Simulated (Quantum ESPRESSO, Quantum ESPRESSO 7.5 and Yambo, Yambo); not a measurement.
## SnS2 (1T monolayer): G0W0 with Yambo, start to end

How does a plane-wave GW calculation on SnS2 (1T monolayer) run from the first input to the gap?

Program: Quantum ESPRESSO 7.5 and Yambo 5.3.0. Level of theory: PBE and many-body steps on it, plane waves. Results are calculated unless marked as measured.

**1. The starting structure**

The cell holds 3 atoms: 1 Sn and 2 S. Cell: a = 3.705 Å, b = 3.705 Å, c = 15.000 Å, α = 90.0°, β = 90.0°, γ = 120.0°. Vacuum lies along c.

The structure was relaxed with PBE. The runs that relaxed it are not among those shown.

**2. Ground state**

This step: Quantum ESPRESSO 7.5; DFT, PBE, plane waves, norm-conserving pseudopotentials.

The ground-state density comes first.

pw.in

```
&control
  calculation = 'scf'
  prefix = 'x'
  outdir = 'o'
  pseudo_dir = 'pseudo'
/
&system
  ibrav = 0
  nat = 3
  ntyp = 2
  ecutwfc = 64.0
  nbnd = 18
  force_symmorphic = .true.
/
&electrons
  conv_thr = 1e-10
  electron_maxstep = 80
  mixing_beta = 0.5
/
ATOMIC_SPECIES
  Sn 118.71 Sn.upf
  S 32.06 S.upf
CELL_PARAMETERS angstrom
  3.7050159767 -0.0000000002 0.0000000000
  -1.8525079882 3.2086379573 0.0000000000
  0.0000000000 0.0000000000 15.0000000000
ATOMIC_POSITIONS crystal
  Sn 0.0000000000 0.0000000000 0.5000000000
  S 0.3333333333 0.6666666667 0.5986845022
  S 0.6666666667 0.3333333333 0.4013154978
K_POINTS automatic
  9 9 1 0 0 0
```

On the command line:

```sh
OMP_NUM_THREADS=1 mpirun -n 4 pw.x -nk 4 -in pw.in > pw.out
```

The program printed:

```text
Program PWSCF v.7.5 starts

     This program is part of the open-source Quantum ESPRESSO suite
     for quantum simulation of materials; please cite
         "P. Giannozzi et al., J. Phys.:Condens. Matter 21 395502 (2009);
         "P. Giannozzi et al., J. Phys.:Condens. Matter 29 465901 (2017);
         "P. Giannozzi et al., J. Chem. Phys. 152 154105 (2020);
     in publications or presentations arising from this work. More details at
     Message from routine setup:
     using ibrav=0 with symmetry is DISCOURAGED, use correct ibrav instead

     G-vector sticks info

     bravais-lattice index     =            0
     lattice parameter (alat)  =       7.0015  a.u.
     unit-cell volume          =    1203.3686 (a.u.)^3
     number of atoms/cell      =            3
     number of atomic types    =            2
     number of electrons       =        26.00
     number of Kohn-Sham states=           18
     kinetic-energy cutoff     =      64.0000  Ry
     charge density cutoff     =     256.0000  Ry
     scf convergence threshold =      1.0E-10
     mixing beta               =       0.5000
     number of iterations used =            8  plain     mixing
     Exchange-correlation= PBE
                           (   1   4   3   4   0   0   0)

     celldm(1)=   7.001465  celldm(2)=   0.000000  celldm(3)=   0.000000
     celldm(4)=   0.000000  celldm(5)=   0.000000  celldm(6)=   0.000000

     crystal axes: (cart. coord. in units of alat)
               a(1) = (   1.000000  -0.000000   0.000000 )
               a(2) = (  -0.500000   0.866025   0.000000 )
               a(3) = (   0.000000   0.000000   4.048566 )

     reciprocal axes: (cart. coord. in units 2 pi/alat)
               b(1) = (  1.000000  0.577350 -0.000000 )
               b(2) = (  0.000000  1.154701 -0.000000 )
               b(3) = ( -0.000000 -0.000000  0.247001 )
     Pseudo is Norm-conserving + core correction, Zval = 14.0
     Generated using ONCVPSP code by D. R. Hamann
     Using radial grid of 1628 points,  6 beta functions with:
     Pseudo is Norm-conserving + core correction, Zval =  6.0
     Generated using ONCVPSP code by D. R. Hamann
     Using radial grid of 1146 points,  6 beta functions with:
     Sn               14.00   118.71000     Sn( 1.00)
     S                 6.00    32.06000     S ( 1.00)

     12 Sym. Ops., with inversion, found

   Cartesian axes

     site n.     atom                  positions (alat units)
         1        Sn     tau(   1) = (   0.0000000   0.0000000   2.0242828  )
         2        S      tau(   2) = (  -0.0000000   0.5773503   2.4238134  )
         3        S      tau(   3) = (   0.5000000   0.2886751   1.6247521  )

     number of k points=    12
                       cart. coord. in units 2pi/alat
        k(    1) = (   0.0000000   0.0000000   0.0000000), wk =   0.0246914
        k(    2) = (   0.0000000   0.1283001   0.0000000), wk =   0.1481481
        k(    3) = (   0.0000000   0.2566001   0.0000000), wk =   0.1481481
        k(    4) = (   0.0000000   0.3849002   0.0000000), wk =   0.1481481
        k(    5) = (   0.0000000   0.5132002   0.0000000), wk =   0.1481481
        k(    6) = (   0.1111111   0.1924501   0.0000000), wk =   0.1481481
        k(    7) = (   0.1111111   0.3207501   0.0000000), wk =   0.2962963
        k(    8) = (   0.1111111   0.4490502   0.0000000), wk =   0.2962963
        k(    9) = (   0.1111111   0.5773503   0.0000000), wk =   0.1481481
        k(   10) = (   0.2222222   0.3849002   0.0000000), wk =   0.1481481
        k(   11) = (   0.2222222   0.5132002   0.0000000), wk =   0.2962963
        k(   12) = (   0.3333333   0.5773503   0.0000000), wk =   0.0493827

     Dense  grid:    83179 G-vectors     FFT dimensions: (  36,  36, 150)

     Initial potential from superposition of free atoms

     starting charge      25.9984, renormalised to      26.0000
     Starting wfcs are   17 randomized atomic wfcs +    1 random wfcs

     per-process dynamical memory:    62.6 Mb

     Self-consistent Calculation

     iteration #  1     ecut=    64.00 Ry     beta= 0.50

     Threshold (ethr) on eigenvalues was too large:
     Diagonalizing with lowered threshold

     total energy              =    -201.80780259 Ry
     estimated scf accuracy    <       0.13602819 Ry

     iteration #  2     ecut=    64.00 Ry     beta= 0.50

     total energy              =    -201.83576925 Ry
     estimated scf accuracy    <       0.02950080 Ry

     iteration #  3     ecut=    64.00 Ry     beta= 0.50

     total energy              =    -201.84225337 Ry
     estimated scf accuracy    <       0.00320809 Ry

     iteration #  4     ecut=    64.00 Ry     beta= 0.50

     total energy              =    -201.84257917 Ry
     estimated scf accuracy    <       0.00038451 Ry

     iteration #  5     ecut=    64.00 Ry     beta= 0.50

     total energy              =    -201.84260326 Ry
     estimated scf accuracy    <       0.00002172 Ry

     iteration #  6     ecut=    64.00 Ry     beta= 0.50

     total energy              =    -201.84260998 Ry
     estimated scf accuracy    <       0.00000220 Ry

     iteration #  7     ecut=    64.00 Ry     beta= 0.50

     total energy              =    -201.84261035 Ry
     estimated scf accuracy    <       0.00000014 Ry

     iteration #  8     ecut=    64.00 Ry     beta= 0.50

     total energy              =    -201.84261040 Ry
     estimated scf accuracy    <       0.00000002 Ry

     iteration #  9     ecut=    64.00 Ry     beta= 0.50

     total energy              =    -201.84261040 Ry
     estimated scf accuracy    <          8.0E-09 Ry

     iteration # 10     ecut=    64.00 Ry     beta= 0.50

     total energy              =    -201.84261040 Ry
     estimated scf accuracy    <          4.3E-10 Ry

     iteration # 11     ecut=    64.00 Ry     beta= 0.50

     total energy              =    -201.84261040 Ry
     estimated scf accuracy    <          1.0E-10 Ry

     iteration # 12     ecut=    64.00 Ry     beta= 0.50

     End of self-consistent calculation

          k = 0.0000 0.0000 0.0000 ( 10387 PWs)   bands (ev):

   -22.5243 -22.5243 -22.4890 -22.4667 -22.4667 -14.9946 -13.3083  -6.5755
    -2.4915  -2.2234  -2.2234  -1.8697  -1.8697   0.5237   2.0343   3.6264
     3.6264   4.5820

          k = 0.0000 0.1283 0.0000 ( 10371 PWs)   bands (ev):

   -22.5301 -22.5174 -22.4844 -22.4713 -22.4667 -14.8650 -13.2176  -6.6229
    -3.1125  -2.5800  -2.4346  -2.3399  -1.7718   0.9565   2.6184   3.5027
     3.9067   4.8619

          k = 0.0000 0.2566 0.0000 ( 10381 PWs)   bands (ev):

   -22.5476 -22.5029 -22.4838 -22.4688 -22.4644 -14.4904 -12.9859  -6.9156
    -4.4016  -3.1999  -3.1456  -2.3098  -1.7969   0.9011   3.0404   4.2975
     4.4592   5.1522

          k = 0.0000 0.3849 0.0000 ( 10378 PWs)   bands (ev):

     [... further k-points ...]

     highest occupied, lowest unoccupied level (ev):    -1.7718   -0.1522

!    total energy              =    -201.84261040 Ry
     estimated scf accuracy    <          1.5E-11 Ry

     The total energy is the sum of the following terms:
     one-electron contribution =    -565.27202752 Ry
     hartree contribution      =     289.26418190 Ry
     xc contribution           =     -56.81361178 Ry
     ewald contribution        =     130.97884699 Ry

     convergence has been achieved in  12 iterations

     XML data file, charge density, pseudopotentials, collected wavefunctions

=------------------------------------------------------------------------------=
   JOB DONE.
=------------------------------------------------------------------------------=
```

Run time: 13 s. Hardware: 4 MPI ranks of Arm Neoverse V1, shared host; peak memory 0.43 GiB.

Numbers from this step:

```
total energy               : -2746.2086 eV
gap                        : 1.620 eV
k of the valence top       : 0, 0.1111, 0
k of the conduction bottom : 0, 0.4444, 0
least direct gap           : 1.838 eV
```

The gap is indirect, with the least direct gap 0.22 eV higher.

**3. Bands along the symmetry lines**

The cheap functional maps the bands first; the places of the edges decide which points the dearer methods must see.

pw.in

```
&control
  calculation = 'bands'
  prefix = 'x'
  outdir = 'o'
  pseudo_dir = 'pseudo'
/
&system
  ibrav = 0
  nat = 3
  ntyp = 2
  ecutwfc = 64.0
  nbnd = 19
  force_symmorphic = .true.
/
&electrons
  conv_thr = 1e-9
  electron_maxstep = 80
  diago_full_acc = .true.
  diago_thr_init = 5e-6
/
ATOMIC_SPECIES
  Sn 118.71 Sn.upf
  S 32.06 S.upf
CELL_PARAMETERS angstrom
  3.7050159767 -0.0000000002 0.0000000000
  -1.8525079882 3.2086379573 0.0000000000
  0.0000000000 0.0000000000 15.0000000000
ATOMIC_POSITIONS crystal
  Sn 0.0000000000 0.0000000000 0.5000000000
  S 0.3333333333 0.6666666667 0.5986845022
  S 0.6666666667 0.3333333333 0.4013154978
K_POINTS crystal
  25
  0.00000000 0.00000000 0.00000000 1
  0.06250000 0.00000000 0.00000000 1
  0.12500000 0.00000000 0.00000000 1
  0.18750000 0.00000000 0.00000000 1
  0.25000000 0.00000000 0.00000000 1
  0.31250000 0.00000000 0.00000000 1
  0.37500000 0.00000000 0.00000000 1
  0.43750000 0.00000000 0.00000000 1
  0.50000000 0.00000000 0.00000000 1
  0.47916667 0.04166667 0.00000000 1
  0.45833333 0.08333333 0.00000000 1
  0.43750000 0.12500000 0.00000000 1
  0.41666666 0.16666666 0.00000000 1
  0.39583333 0.20833333 0.00000000 1
  0.37500000 0.25000000 0.00000000 1
  0.35416666 0.29166666 0.00000000 1
  0.33333333 0.33333333 0.00000000 1
  0.29166666 0.29166666 0.00000000 1
  0.25000000 0.25000000 0.00000000 1
  0.20833333 0.20833333 0.00000000 1
  0.16666666 0.16666666 0.00000000 1
  0.12500000 0.12500000 0.00000000 1
  0.08333333 0.08333333 0.00000000 1
  0.04166667 0.04166667 0.00000000 1
  0.00000000 0.00000000 0.00000000 1
```

The program printed:

```text
[banner, memory and clock lines left out]
Program PWSCF v.7.5 starts

     Atomic positions and unit cell read from directory:
     o/x.save/

     Message from routine setup:
     using ibrav=0 with symmetry is DISCOURAGED, use correct ibrav instead

     G-vector sticks info

     bravais-lattice index     =            0
     lattice parameter (alat)  =       7.0015  a.u.
     unit-cell volume          =    1203.3686 (a.u.)^3
     number of atoms/cell      =            3
     number of atomic types    =            2
     number of electrons       =        26.00
     number of Kohn-Sham states=           19
     kinetic-energy cutoff     =      64.0000  Ry
     charge density cutoff     =     256.0000  Ry
     Exchange-correlation= PBE
                           (   1   4   3   4   0   0   0)

     celldm(1)=   7.001465  celldm(2)=   0.000000  celldm(3)=   0.000000
     celldm(4)=   0.000000  celldm(5)=   0.000000  celldm(6)=   0.000000

     crystal axes: (cart. coord. in units of alat)
               a(1) = (   1.000000  -0.000000   0.000000 )
               a(2) = (  -0.500000   0.866025   0.000000 )
               a(3) = (   0.000000   0.000000   4.048566 )

     reciprocal axes: (cart. coord. in units 2 pi/alat)
               b(1) = (  1.000000  0.577350 -0.000000 )
               b(2) = (  0.000000  1.154701 -0.000000 )
               b(3) = ( -0.000000 -0.000000  0.247001 )
     Pseudo is Norm-conserving + core correction, Zval = 14.0
     Generated using ONCVPSP code by D. R. Hamann
     Using radial grid of 1628 points,  6 beta functions with:
     Pseudo is Norm-conserving + core correction, Zval =  6.0
     Generated using ONCVPSP code by D. R. Hamann
     Using radial grid of 1146 points,  6 beta functions with:
     Sn               14.00   118.71000     Sn( 1.00)
     S                 6.00    32.06000     S ( 1.00)

     12 Sym. Ops., with inversion, found

   Cartesian axes

     site n.     atom                  positions (alat units)
         1        Sn     tau(   1) = (   0.0000000   0.0000000   2.0242828  )
         2        S      tau(   2) = (  -0.0000000   0.5773503   2.4238134  )
         3        S      tau(   3) = (   0.5000000   0.2886751   1.6247521  )

     number of k points=    25
                       cart. coord. in units 2pi/alat
        k(    1) = (   0.0000000   0.0000000   0.0000000), wk =   0.0800000
        k(    2) = (   0.0625000   0.0360844   0.0000000), wk =   0.0800000
        k(    3) = (   0.1250000   0.0721688   0.0000000), wk =   0.0800000
[...]
[... 13 further rows ...]
        k(   24) = (   0.0416667   0.0721688   0.0000000), wk =   0.0800000
        k(   25) = (   0.0000000   0.0000000   0.0000000), wk =   0.0800000

     Dense  grid:    83179 G-vectors     FFT dimensions: (  36,  36, 150)

     The potential is recalculated from file :
     o/x.save/charge-density

     Starting wfcs are   17 randomized atomic wfcs +    2 random wfcs

     Band Structure Calculation

     End of band structure calculation

          k = 0.0000 0.0000 0.0000 ( 10387 PWs)   bands (ev):

   -22.5243 -22.5243 -22.4891 -22.4668 -22.4668 -14.9947 -13.3083  -6.5755
    -2.4915  -2.2234  -2.2234  -1.8697  -1.8697   0.5237   2.0343   3.6264
     3.6264   4.5820   4.9078

          k = 0.0625 0.0361 0.0000 ( 10353 PWs)   bands (ev):

   -22.5261 -22.5220 -22.4876 -22.4682 -22.4667 -14.9534 -13.2789  -6.5877
[...]
3.7211   4.6865   4.9368

          k = 0.1250 0.0722 0.0000 ( 10371 PWs)   bands (ev):

[...]
3.9722   4.9139   5.0399

[...]
k = 0.0417 0.0722 0.0000 ( 10353 PWs)   bands (ev):

[...]
3.7578   4.7177   4.9465

          k = 0.0000 0.0000 0.0000 ( 10387 PWs)   bands (ev):

   -22.5243 -22.5243 -22.4891 -22.4668 -22.4668 -14.9947 -13.3083  -6.5755
    -2.4915  -2.2234  -2.2234  -1.8697  -1.8697   0.5237   2.0343   3.6264
     3.6264   4.5820   4.9078

     XML data file, pseudopotentials, collected wavefunctions
```

The job ended after 9.5 s (4 MPI ranks; peak memory 0.35 GiB).

This step gave:

```yaml
gap: 1.556 eV
k_of_the_valence_top: 0.125, 0, 0
k_of_the_conduction_bottom: 0.5, 0, 0
least_direct_gap: 1.792 eV
```

The gap is 1.556 eV, −0.064 eV from the run before at this level.

The electronic bands at the labelled points (eV, zero at the top of the highest filled band):

| point | band 10 | band 11 | band 12 | band 13 | band 14 | band 15 | band 16 | band 17 |
| --- | --- | --- | --- | --- | --- | --- | --- | --- |
| Γ | -0.46 | -0.46 | -0.10 | -0.10 | 2.29 | 3.80 | 5.39 | 5.39 |
| halfway | -1.60 | -1.51 | -0.51 | -0.06 | 2.52 | 4.88 | 6.21 | 6.34 |
| M | -2.16 | -1.90 | -0.43 | -0.24 | 1.56 | 4.80 | 6.41 | 6.43 |
| halfway | -2.92 | -2.21 | -0.65 | -0.39 | 2.29 | 5.81 | 6.20 | 6.68 |
| K | -3.41 | -2.99 | -0.56 | -0.56 | 2.63 | 6.18 | 6.18 | 7.44 |
| halfway | -2.55 | -1.20 | -0.74 | -0.27 | 2.80 | 5.52 | 5.91 | 6.33 |
| Γ | -0.46 | -0.46 | -0.10 | -0.10 | 2.29 | 3.80 | 5.39 | 5.39 |

**4. Empty states on the mesh, 6×6×1 mesh, 250 bands**

The sums over transitions need many empty states on a uniform mesh; this step solves for them.

pw.in

```
&control
  calculation = 'nscf'
  prefix = 'x'
  outdir = 'o'
  pseudo_dir = 'pseudo'
/
&system
  ibrav = 0
  nat = 3
  ntyp = 2
  ecutwfc = 64.0
  nbnd = 250
  force_symmorphic = .true.
/
&electrons
  conv_thr = 1e-9
  electron_maxstep = 80
  diago_full_acc = .true.
  diago_thr_init = 5e-6
/
ATOMIC_SPECIES
  Sn 118.71 Sn.upf
  S 32.06 S.upf
CELL_PARAMETERS angstrom
  3.7050159767 -0.0000000002 0.0000000000
  -1.8525079882 3.2086379573 0.0000000000
  0.0000000000 0.0000000000 15.0000000000
ATOMIC_POSITIONS crystal
  Sn 0.0000000000 0.0000000000 0.5000000000
  S 0.3333333333 0.6666666667 0.5986845022
  S 0.6666666667 0.3333333333 0.4013154978
K_POINTS automatic
  6 6 1 0 0 0
```

The program printed:

```text
[banner, memory and clock lines left out]
Program PWSCF v.7.5 starts

     Atomic positions and unit cell read from directory:
     o/x.save/

     Message from routine setup:
     using ibrav=0 with symmetry is DISCOURAGED, use correct ibrav instead

     G-vector sticks info

     bravais-lattice index     =            0
     lattice parameter (alat)  =       7.0015  a.u.
     unit-cell volume          =    1203.3686 (a.u.)^3
     number of atoms/cell      =            3
     number of atomic types    =            2
     number of electrons       =        26.00
     number of Kohn-Sham states=          250
     kinetic-energy cutoff     =      64.0000  Ry
     charge density cutoff     =     256.0000  Ry
     Exchange-correlation= PBE
                           (   1   4   3   4   0   0   0)

     celldm(1)=   7.001465  celldm(2)=   0.000000  celldm(3)=   0.000000
     celldm(4)=   0.000000  celldm(5)=   0.000000  celldm(6)=   0.000000

     crystal axes: (cart. coord. in units of alat)
               a(1) = (   1.000000  -0.000000   0.000000 )
               a(2) = (  -0.500000   0.866025   0.000000 )
               a(3) = (   0.000000   0.000000   4.048566 )

     reciprocal axes: (cart. coord. in units 2 pi/alat)
               b(1) = (  1.000000  0.577350 -0.000000 )
               b(2) = (  0.000000  1.154701 -0.000000 )
               b(3) = ( -0.000000 -0.000000  0.247001 )
     Pseudo is Norm-conserving + core correction, Zval = 14.0
     Generated using ONCVPSP code by D. R. Hamann
     Using radial grid of 1628 points,  6 beta functions with:
     Pseudo is Norm-conserving + core correction, Zval =  6.0
     Generated using ONCVPSP code by D. R. Hamann
     Using radial grid of 1146 points,  6 beta functions with:
     Sn               14.00   118.71000     Sn( 1.00)
     S                 6.00    32.06000     S ( 1.00)

     12 Sym. Ops., with inversion, found

   Cartesian axes

     site n.     atom                  positions (alat units)
         1        Sn     tau(   1) = (   0.0000000   0.0000000   2.0242828  )
         2        S      tau(   2) = (  -0.0000000   0.5773503   2.4238134  )
         3        S      tau(   3) = (   0.5000000   0.2886751   1.6247521  )

     number of k points=     7
                       cart. coord. in units 2pi/alat
        k(    1) = (   0.0000000   0.0000000   0.0000000), wk =   0.0555556
        k(    2) = (   0.0000000   0.1924501   0.0000000), wk =   0.3333333
        k(    3) = (   0.0000000   0.3849002   0.0000000), wk =   0.3333333
        k(    4) = (  -0.0000000  -0.5773503   0.0000000), wk =   0.1666667
        k(    5) = (   0.1666667   0.2886751   0.0000000), wk =   0.3333333
        k(    6) = (   0.1666667   0.4811252   0.0000000), wk =   0.6666667
        k(    7) = (   0.3333333   0.5773503   0.0000000), wk =   0.1111111

     Dense  grid:    83179 G-vectors     FFT dimensions: (  36,  36, 150)

     The potential is recalculated from file :
     o/x.save/charge-density

     Starting wfcs are   17 randomized atomic wfcs +  233 random wfcs

     Band Structure Calculation

     End of band structure calculation

          k = 0.0000 0.0000 0.0000 ( 10387 PWs)   bands (ev):

   -22.5243 -22.5243 -22.4891 -22.4668 -22.4668 -14.9947 -13.3083  -6.5755
    -2.4915  -2.2234  -2.2234  -1.8697  -1.8697   0.5237   2.0343   3.6264
     3.6264   4.5820   4.9078   6.3607   7.6146   7.6146   7.7836   8.2246
[...]
[... 20 further rows ...]
[...]
66.5087  66.5087

          k = 0.0000 0.1925 0.0000 ( 10387 PWs)   bands (ev):

[...]
[... 20 further rows ...]
[...]
67.4015  67.6519

          k = 0.0000 0.3849 0.0000 ( 10378 PWs)   bands (ev):

[...]
27.5460  27.9629  28.1590  28.3579  28.3653  28.7769  29.3657  29.4484
     [... 20 further rows ...]
    66.5125  66.6839  67.0002  67.1719  67.4088  67.5232  67.5942  68.0625
    68.1358  68.1504

          k =-0.0000-0.5774 0.0000 ( 10420 PWs)   bands (ev):

     [... further k-points ...]

     highest occupied, lowest unoccupied level (ev):    -1.7653   -0.2100

     XML data file, pseudopotentials, collected wavefunctions
```

It took 69 s on 4 MPI ranks; peak memory 1.1 GiB.

This step gave:

* gap: 1.555 eV
* k of the valence top: 0, 0.1667, 0
* k of the conduction bottom: 0, -0.5, 0
* least direct gap: 1.792 eV
* k points computed: 7
* lowest point of the top converged band, above the valence top: 68.2740 eV

On this mesh the gap is 1.555 eV.

(Part 1 of 2 ends here.)

[Paths, hosts, dates, memory and timing lines, banners, echoed tables and standing remarks are left out of the program output.]

[Logs are printed without paths, hosts, clocks, repeated set-up lines and the standing remarks that a program may print on its own settings, such as how far it seeks lower states.]

[Runs of the session that timed out or met a known fault of the program may be left out.]

[Hosts, paths, dates, database ids (printed as entryN), source tags and the programs' standing remarks are cut or masked in the printed files.]
